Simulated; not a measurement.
## SrNbO3 (Pm-3m): how robust is the cRPA U?

Aim: hold the target of a cRPA run on SrNbO3 (Pm-3m) and move one thing at a time.

Calculated with an electronic-structure code; constrained RPA on LDA, plane waves, PAW.

### Step 1. The starting structure

The structure is cubic, space group Pm-3m (No. 221). Conventional cell: a = 3.997 Å, b = 3.997 Å, c = 3.997 Å, α = 90.00°, β = 90.00°, γ = 90.00°. Sr has 12 O at 2.83 Å nearest. Nearest to Nb lie 6 O at 2.00 Å. Nearest to O lie 2 Nb at 2.00 Å and 4 Sr at 2.83 Å. Farther neighbours and most contacts between anions are not listed.

 The program's search for lower electronic states was switched off, so nothing shows that the state found is the lowest. The default PAW set here is soft_2. Its files were made with PBE.

### Step 2. Base: Nb t2g, bands v1 to c2, 4×4×4 mesh, medium accuracy

Constrained RPA screens the interaction with every transition except those inside the target bands, which a later many-body model would treat itself.

File input.yaml:

```yaml
crystal:
  lattice:
    - [0.0, -3.997, 0.0]
    - [0.0, 0.0, 3.997]
    - [-3.997, 0.0, 0.0]
  atoms:
    - { symbol: Sr, position: [0.0, 0.0, 0.0] }
    - { symbol: Nb, position: [0.5, 0.5, 0.5] }
    - { symbol: O, position: [0.5, 0.5, 0.0] }
    - { symbol: O, position: [0.5, 0.0, 0.5] }
    - { symbol: O, position: [0.0, 0.5, 0.5] }
kpoints:
  mp_grid: { grid: [8, 8, 8] }
hamiltonian:
  xc: lda
scf:
  occupations: { method: gaussian, width: 0.08 }
  n_extra_bands: 19
  max_iter: 150
  lower_state_search: "off"
output:
  crpa:
    kmesh: [4, 4, 4]
    target_bands: [v1, c2]
    projections: [{ species: Nb, l: d, shell: 4, orbitals: [dxz, dyz, dxy] }]
  local_orbitals:
    kmesh: [8, 8, 8]
    orbitals: [{ species: Nb, l: d, shell: 4, orbitals: [dxz, dyz, dxy] }]
    window: { bands: [v1, c2] }
    seedname: lo
```

Command:

```
$ dft run input.yaml --threads 16 --pin off --max-ram 36864MiB --backend cpu --events-out ev --progress --plain --runs-dir out
```

Numbers of over 12 decimals in the logs are rounded to 6 here.

Log:

```text
scf.n_extra_bands = 19 over 21 filled bands (N_el = 41.0): the run solves 40 bands
Engine: dft, x86_64-unknown-linux-gnu
Pseudopotentials: kind: paw
Pseudopotential: Sr, paw, valence charge 10, recommended cutoff 420 eV (normal), Sr.paw
Pseudopotential: Nb, paw, valence charge 13, recommended cutoff 420 eV (normal), Nb.paw
Pseudopotential: O, paw, valence charge 6, recommended cutoff 420 eV (normal), O.paw
Functional definition: SPW92
  exchange = slater_x
  correlation = pw_c
Crystal: 5 atoms, lattice volume = 63.856 Å³
Basis set: ecut = 420 eV, 1237 PW (Γ)
Bands: 40, of which v1, the nominal top of the filled ones, is band 21 counted from 1 (20 counted from 0)
Symmetry: 48 space group operations
Space group: Pm-3m (ITA 221), of the structure as read, at distance tolerance 4.0e-5 Å
k-points: 35 of 512
Non-local potential: Sr, projectors of the file, l = 0: 3, l = 1: 2, l = 2: 2
Non-local potential: Nb, projectors of the file, l = 0: 3, l = 1: 2, l = 2: 2, l = 3: 1
Non-local potential: O, projectors of the file, l = 0: 2, l = 1: 2, l = 2: 1
PAW form: soft (Blöchl's): semilocal exchange-correlation on the pseudo side does not see the compensation charge
PAW frozen core: Sr, regenerated for the run's functional, and the local potential with it (the file was generated under x = pbe(κ = 0.804, μ = 0.219515), c = pbe(β = 0.066725))
PAW frozen core: Nb, regenerated for the run's functional, and the local potential with it (the file was generated under x = pbe(κ = 0.804, μ = 0.219515), c = pbe(β = 0.066725))
PAW frozen core: O, regenerated for the run's functional, and the local potential with it (the file was generated under x = pbe(κ = 0.804, μ = 0.219515), c = pbe(β = 0.066725))
PAW one-centre angular grid: Sr, 110 points (default); XC on 64 Gauss nodes
PAW one-centre angular grid: Nb, 590 points (default); XC on 64 Gauss nodes
PAW one-centre angular grid: O, 110 points (default); XC on 64 Gauss nodes
Initial density: superposition of atomic densities (neutral atoms: chi_scale 0, normalization atom), corrected by the library's trained network
Initial wavefunctions: pseudopotential atomic-orbital guess
Functional: x = slater, c = lda
SCF iter   1: F=—  HF=-9560.090561 eV  |F-HF|=—  |Δ(HF+E_count)|=         —  Δρ=1.71e-2  dr2=1.65e-1  ethr=1.77e-3  ⟨swp⟩=8.1  Hψ=7491  notcnv=0  defer=229
preconditioner: auto → Kerker (q_TF=auto, 2.534 Å⁻¹)  [metal: Δε(μ)=0.073 eV  Ē_g=18.873 eV  σ=0.080 eV  W_gap=0.45  n_scr=18 (ndim 8)  ℏωp=25.9 eV  f_vac=0.000  D(μ)=1.87/eV (n_scr^D=18)]
SCF iter   2: F=—  HF=-9560.060878 eV  |F-HF|=—  |Δ(HF+E_count)|=   2.97e-2  Δρ=8.69e-3  dr2=4.91e-2  ethr=4.02e-4  ⟨swp⟩=1.5  Hψ=1755  notcnv=0  defer=341
[...]
SCF iter   7: F=-9560.048481 eV  HF=-9560.048481 eV  |F-HF|=4.67e-10  |Δ(HF+E_count)|=   2.32e-7  Δρ=4.55e-6  dr2=8.90e-9  ethr=2.44e-10  ⟨swp⟩=11.2  Hψ=7064  notcnv=0
SCF 1 converged in 7 iterations: F = -9560.048481 eV  dr2 = 8.90e-9
[...]
NSCF: frozen V_eff on 38 k-points
NSCF: frozen V_eff on 10 k-points
[...]
cRPA screening: q 1/64
cRPA screening: q 2/64
cRPA screening: q 8/64 (q-point 3)
cRPA screening: q 11/64 (q-point 6)
cRPA screening: q 23/64 (q-point 7)
cRPA screening: q 35/64 (q-point 11)
cRPA screening: q 38/64 (q-point 22)
cRPA screening: q 46/64 (q-point 23)
cRPA screening: q 58/64 (q-point 27)
cRPA screening: q 64/64 (q-point 43)
SCF converged after 7 iterations
Free energy (F): -9560.048481 eV
Harris-Foulkes:  -9560.048481 eV  (|F-HF|=4.67e-10)
Internal energy: -9560.042852 eV  (E = F + TS)
E sigma→0 (E₀):  -9560.045667 eV
Entropy (-TS):   -0.005628 eV (-1.126 meV/atom)
Fermi energy:    13.846233 eV
--- Per-component energies (eV) ---
  E_band       = -158.155381
  E_kinetic    = 1168.700210
  E_local      = -2417.117707  (includes V_loc(G=0)·N_el)
  E_nonlocal   = 476.544916
  E_hartree    = 767.674361
  E_xc         = -566.400388
  E_vxc        = -657.912799  (∫ρ·V_xc dr)
  E_paw        = -6002.827325  (= ΣΔE_a)
  E_vpaw       = -263.726124  (= ΣTr[D̂ρ^β])
  E_aug_tail   = 0.007513  (compensation charges beyond the density's cutoff)
  E_ewald      = -2987.635027
  E_core_change = 1.010594  (= ΣΔE_core)
  E_smearing   = -0.005628  (= −TS)
  E_closure    = 0.000000  (closes the sum)
  Σ components = -9560.048481   (vs F -9560.048481, Δ=0.00e0)
--- Band table (eV; the first three rows and the last of 35) ---
  k-point 0: bands = [... 17 lower, 9.5685, 9.5685, 9.5685, 12.3843, 12.3843, 12.3843, 15.2069, 15.2069, ... 15 higher]
  k-point 1: bands = [... 17 lower, 9.0342, 9.5031, 9.5031, 12.4264, 12.8271, 12.8271, 15.4362, 15.4674, ... 15 higher]
  k-point 2: bands = [... 17 lower, 8.4040, 9.4213, 9.4213, 12.5334, 13.7941, 13.7941, 16.0185, 16.0936, ... 15 higher]
  k-point 34: bands = [... 17 lower, 9.9587, 9.9587, 9.9587, 16.4979, 16.4979, 16.4979, 16.6040, 16.6040, ... 15 higher]
--- cRPA (band scheme, projected local orbitals): target bands 21..23 (1-based), 3 Wannier function(s), 4×4×4 mesh, 46 bands' worth read of 51 solved, ecut_chi 136.0 eV, v(q+G=0) probe_charge, pair densities all_electron ---
  bands read: the sum over 46 bands ends inside a degenerate multiplet in 16 slots, whose members it reads at an even weight; the widest, k=0: bands 45 to 47 (counted from 1) at 2/3 each
  χ-basis size per q: N_G = 208..251
  window electrons = 1.0000, filled by tetrahedron_uncorrected; constrained ε̄⁻¹(q = 0, 0) head = 0.213203; min gauge Gram eig = 0.4970
  Kanamori averages over each shell's own Wannier functions (sites counted from 0, functions from 1):
    Site 1, 4D, 3 of 5 d orbitals (Wannier functions 1, 2, 3; wannier90's mr 2, 3, 5):
      screened: U = 2.9452 eV, U' = 2.4013 eV, J = 0.2742 eV
      screened, to within: U = 3.7e-3 eV, U' = 3.7e-3 eV, J = 4.3e-4 eV
      bare: V = 10.7288 eV, V' = 9.9329 eV, J = 0.3792 eV
  Hermiticity witness max|P − P†| over intra, direct and exchange elements: 7.99e-15 eV (screened), 1.09e-19 eV (bare)
  Reality witness max|Im| over intra, direct and exchange elements: 1.09e-19 eV (screened), 3.95e-19 eV (bare)
```

It took 8.3 s on 16 threads of Intel Xeon 6975P-C (Granite Rapids), shared host; peak memory 0.82 GiB; 90 s of CPU time.

Reading the cycles: dr2 is the Hartree energy of the density residual (eV), the measure of convergence; HF is the Harris–Foulkes estimate of the energy, which meets the free energy F at convergence.

Numbers from this step:

| Quantity | Value |
| --- | --- |
| U | 2.945 eV |
| U prime (inter-orbital) | 2.401 eV |
| J | 0.2742 eV |
| bare V | 10.73 eV |
| bare J | 0.3792 eV |
| stated bound on U | 0.003611 eV |
| U over bare V | 0.2745 |
| electrons in the window | 1.000 |
| head of the constrained inverse dielectric matrix | 0.2132 |
| least eigenvalue of the projection's overlap | 0.4970 |
| target functions | 3 |
| bands in the sums | 46 |
| r.m.s. miss of the model bands | 0.01274 eV |
| width of the target bands | 4.114 eV |
| weight of the projected orbitals in the window | 0.7075 |

On the Nb t2g shell, screening brings the on-site interaction from 10.7 eV down to U = 2.95 eV.

### Step 3. Changed: 6×6×6 mesh

input.yaml, the sections that differ from step 2:

```yaml
output:
  crpa:
    kmesh: [6, 6, 6]
    target_bands: [v1, c2]
    projections: [{ species: Nb, l: d, shell: 4, orbitals: [dxz, dyz, dxy] }]
# crystal, kpoints, hamiltonian, scf: as in step 2
```

Log:

```text
[...]
Crystal: 5 atoms, lattice volume = 63.856 Å³
Basis set: ecut = 420 eV, 1237 PW (Γ)
Bands: 40, of which v1, the nominal top of the filled ones, is band 21 counted from 1 (20 counted from 0)
Symmetry: 48 space group operations
[...]
k-points: 35 of 512
[...]
SCF iter   1: F=—  HF=-9560.090561 eV  |F-HF|=—  |Δ(HF+E_count)|=         —  Δρ=1.71e-2  dr2=1.65e-1  ethr=1.77e-3  ⟨swp⟩=8.1  Hψ=7491  notcnv=0  defer=229
[...]
SCF iter   7: F=-9560.048481 eV  HF=-9560.048481 eV  |F-HF|=4.67e-10  |Δ(HF+E_count)|=   2.32e-7  Δρ=4.55e-6  dr2=8.90e-9  ethr=2.44e-10  ⟨swp⟩=11.2  Hψ=7064  notcnv=0
SCF 1 converged in 7 iterations: F = -9560.048481 eV  dr2 = 8.90e-9
[...]
NSCF: frozen V_eff on 20 k-points
[...]
cRPA screening: q 1/216
cRPA screening: q 2/216
cRPA screening: q 8/216 (q-point 3)
cRPA screening: q 14/216 (q-point 4)
cRPA screening: q 17/216 (q-point 8)
[...]
SCF converged after 7 iterations
Free energy (F): -9560.048481 eV
[...]
Internal energy: -9560.042852 eV  (E = F + TS)
E sigma→0 (E₀):  -9560.045667 eV
Entropy (-TS):   -0.005628 eV (-1.126 meV/atom)
Fermi energy:    13.846233 eV
[...]
--- Band table (eV; the first three rows and the last of 35) ---
  k-point 0: bands = [... 17 lower, 9.5685, 9.5685, 9.5685, 12.3843, 12.3843, 12.3843, 15.2069, 15.2069, ... 15 higher]
  k-point 1: bands = [... 17 lower, 9.0342, 9.5031, 9.5031, 12.4264, 12.8271, 12.8271, 15.4362, 15.4674, ... 15 higher]
  k-point 2: bands = [... 17 lower, 8.4040, 9.4213, 9.4213, 12.5334, 13.7941, 13.7941, 16.0185, 16.0936, ... 15 higher]
  k-point 34: bands = [... 17 lower, 9.9587, 9.9587, 9.9587, 16.4979, 16.4979, 16.4979, 16.6040, 16.6040, ... 15 higher]
[...]
χ-basis size per q: N_G = 208..251
[...]
Site 1, 4D, 3 of 5 d orbitals (Wannier functions 1, 2, 3; wannier90's mr 2, 3, 5):
      screened: U = 2.9304 eV, U' = 2.3933 eV, J = 0.2709 eV
      screened, to within: U = 3.7e-3 eV, U' = 3.7e-3 eV, J = 4.3e-4 eV
      bare: V = 10.5990 eV, V' = 9.8128 eV, J = 0.3747 eV
[...]
```

It took 36 s on 16 threads; peak memory 1 GiB.

Numbers from this step:

```yaml
u: 2.930 eV
u_prime_inter_orbital: 2.393 eV
j: 0.2709 eV
bare_v: 10.60 eV
bare_j: 0.3747 eV
stated_bound_on_u: 0.003668 eV
u_over_bare_v: 0.2765
electrons_in_the_window: 1.0000
head_of_the_constrained_inverse_dielectric_matrix: 0.2191
least_eigenvalue_of_the_projection_s_overlap: 0.4970
target_functions: 3
bands_in_the_sums: 46
width_of_the_target_bands: 4.114 eV
weight_of_the_projected_orbitals_in_the_window: 0.7075
```

On the Nb t2g shell, screening brings the on-site interaction from 10.6 eV down to U = 2.93 eV.

### Step 4. Changed: 2×2×2 mesh

Edit input.yaml of step 3 so:

```diff
@@ -22,3 +22,3 @@
   crpa:
-    kmesh: [6, 6, 6]
+    kmesh: [2, 2, 2]
     target_bands: [v1, c2]
```

Log:

```text
[...]
Crystal: 5 atoms, lattice volume = 63.856 Å³
Basis set: ecut = 420 eV, 1237 PW (Γ)
Bands: 40, of which v1, the nominal top of the filled ones, is band 21 counted from 1 (20 counted from 0)
Symmetry: 48 space group operations
[...]
k-points: 35 of 512
[...]
k-point 34: bands = [... 17 lower, 9.9587, 9.9587, 9.9587, 16.4979, 16.4979, 16.4979, 16.6040, 16.6040, ... 15 higher]
[...]
χ-basis size per q: N_G = 208..251
[...]
Site 1, 4D, 3 of 5 d orbitals (Wannier functions 1, 2, 3; wannier90's mr 2, 3, 5):
      screened: U = 3.3147 eV, U' = 2.7046 eV, J = 0.3061 eV
      screened, to within: U = 4.3e-3 eV, U' = 4.3e-3 eV, J = 4.9e-4 eV
      bare: V = 11.7312 eV, V' = 10.8508 eV, J = 0.4191 eV
[...]
[key lines of the parts left out:]
SCF converged after 7 iterations
Free energy (F): -9560.048481 eV
Fermi energy:    13.846233 eV
```

It took 2.4 s on 16 threads; peak memory 0.73 GiB; 20 s of CPU time.

This step gave:

- U: 3.315 eV
- U prime (inter-orbital): 2.705 eV
- J: 0.3061 eV
- bare V: 11.73 eV
- bare J: 0.4191 eV
- stated bound on U: 0.004269 eV
- U over bare V: 0.2826
- electrons in the window: 1.0000
- head of the constrained inverse dielectric matrix: 0.1923
- least eigenvalue of the projection's overlap: 0.4970
- target functions: 3
- bands in the sums: 46
- width of the target bands: 4.114 eV
- weight of the projected orbitals in the window: 0.7075

On the Nb t2g shell, screening brings the on-site interaction from 11.7 eV down to U = 3.31 eV.

### Step 5. Changed: smooth pair densities

Edit input.yaml of step 4 so:

```diff
@@ -22,4 +22,5 @@
   crpa:
-    kmesh: [2, 2, 2]
+    kmesh: [4, 4, 4]
     target_bands: [v1, c2]
     projections: [{ species: Nb, l: d, shell: 4, orbitals: [dxz, dyz, dxy] }]
+    pair_densities: pseudo
```

Log:

```text
[...]
Crystal: 5 atoms, lattice volume = 63.856 Å³
Basis set: ecut = 420 eV, 1237 PW (Γ)
Bands: 40, of which v1, the nominal top of the filled ones, is band 21 counted from 1 (20 counted from 0)
Symmetry: 48 space group operations
[...]
k-points: 35 of 512
[...]
χ-basis size per q: N_G = 208..251
[...]
Site 1, 4D, 3 of 5 d orbitals (Wannier functions 1, 2, 3; wannier90's mr 2, 3, 5):
      screened: U = 2.9508 eV, U' = 2.4014 eV, J = 0.2770 eV
      screened, to within: U = 2.5e-3 eV, U' = 2.5e-3 eV, J = 1.9e-4 eV
      screened, sum over states alone: U = 3.1104 eV, U' = 2.4707 eV, J = 0.3226 eV
      bare: V = 10.7288 eV, V' = 9.9329 eV, J = 0.3792 eV
[...]
[key lines of the parts left out:]
SCF converged after 7 iterations
Free energy (F): -9560.048481 eV
Fermi energy:    13.846233 eV
```

It took 6 s on 16 threads; peak memory 0.72 GiB.

Numbers from this step:

| Property | Result |
| --- | --- |
| U | 2.951 eV |
| U prime (inter-orbital) | 2.401 eV |
| J | 0.2770 eV |
| bare V | 10.73 eV |
| bare J | 0.3792 eV |
| stated bound on U | 0.002455 eV |
| U over bare V | 0.2750 |
| electrons in the window | 1.000 |
| head of the constrained inverse dielectric matrix | 0.2133 |
| least eigenvalue of the projection's overlap | 0.4970 |
| target functions | 3 |
| bands in the sums | 46 |
| width of the target bands | 4.114 eV |
| weight of the projected orbitals in the window | 0.7075 |

On the Nb t2g shell, screening brings the on-site interaction from 10.7 eV down to U = 2.95 eV.

(Part 1 of 2 ends here.)

[Paths, hosts, dates, memory and timing lines, banners, echoed tables and standing remarks are left out of the program output.]

[Logs are printed without paths, hosts, clocks, repeated set-up lines and the standing remarks that a program may print on its own settings, such as how far it seeks lower states.]

[Runs of the session that timed out or met a known fault of the program may be left out.]

[Hosts, paths, dates, database ids (printed as entryN), source tags and the programs' standing remarks are cut or masked in the printed files.]
